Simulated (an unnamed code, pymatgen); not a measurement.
## An unknown phase: cell and symmetry from its lines

Radiation: Cu Kα (mean) X-rays, λ = 1.54184 Å. One phase. It contains Pb and Zn.

Simulated with pymatgen: kinematic powder X-ray diffraction, neutral independent atoms without anomalous dispersion, Lorentz-polarisation factor of an unpolarised beam without monochromator; no thermal factor. Listed are lines of intensity 0.1 or more between 10° and 75°, the first 20.

2θ in degrees (relative intensity): 13.463 (14), 20.254 (11), 27.117 (10), 33.795 (35), 34.081 (10), 34.496 (13), 36.530 (23), 39.718 (100), 41.178 (12), 43.854 (4.8), 48.444 (0.8), 48.755 (10), 54.289 (15), 55.923 (1.9), 60.371 (8.2), 60.456 (22), 60.907 (1.2), 62.250 (2.0), 63.672 (1.6), 64.452 (3.2)

Find the lattice, the cell and the symmetry.

The lines index on hexagonal axes, where 1/d² = 4(h² + hk + k²)/(3a²) + l²/c². Least squares over the listed lines gives 4/(3a²) = 0.142153 and 1/c² = 0.005780 Å⁻².

```
2θ (°)  1/d² obs  hkl  1/d² calc
13.463   0.02312  002    0.02312
20.254   0.05202  003    0.05202
27.117   0.09248  004    0.09248
33.795   0.14215  100    0.14215
34.081   0.14450  005    0.14450
34.496   0.14793  101    0.14793
36.530   0.16528  102    0.16527
39.718   0.19417  103    0.19417
41.178   0.20808  006    0.20808
43.854   0.23463  104    0.23463
48.444   0.28322  007    0.28322
48.755   0.28665  105    0.28665
54.289   0.35024  106    0.35023
55.923   0.36991  008    0.36992
60.371   0.42538  107    0.42537
60.456   0.42646  110    0.42646
60.907   0.43224  111    0.43224
62.250   0.44958  112    0.44958
63.672   0.46818  009    0.46818
64.452   0.47848  113    0.47848
```

Cell: a = 3.0626 Å, c = 13.1534 Å; volume 106.8 Å³.

In the true structure no condition holds for general hkl: the lattice is primitive. The space group sets no further condition on zones or rows. Absences alone leave P3, P-3, P312, P321, P3m1, P31m, P-31m, P-3m1, P6, P-6, P6/m, P622, P6mm, P-6m2, P-62m and P6/mmm; intensities must choose among them.

The lines alone don't give the cell's content. In the model, 1 formula unit of Zn5Pb fills the cell, 17.8 Å³ a site, density 8.30 g/cm³.

The pattern was computed from this structure, Zn₅Pb, P-6m2 (no. 187):

```csv
site,atom,x,y,z
1a,Pb,0,0,0
2i,Zn,2/3,1/3,0.2049
2g,Zn,0,0,0.3528
1f,Zn,2/3,1/3,1/2
```

A made-up structure: cell and coordinates come from a PBEsol relaxation of a made-up starting structure.

Run times and hardware (Zn5Pb), all on 4 threads of Arm Neoverse V1, shared host:

| program | run | level | atoms | k-mesh | cutoff | wall time |
| --- | --- | --- | --- | --- | --- | --- |
| pymatgen | X-ray powder pattern | – | – | – | – | 1.4 s |
| unnamed code | cell relaxation | PBEsol | 6 | 10×10×2 | 420 eV | 40 s |

[Logs are printed without paths, hosts, clocks, repeated set-up lines and the standing remarks that a program may print on its own settings, such as how far it seeks lower states.]

[A formula made up here can match a known compound.]
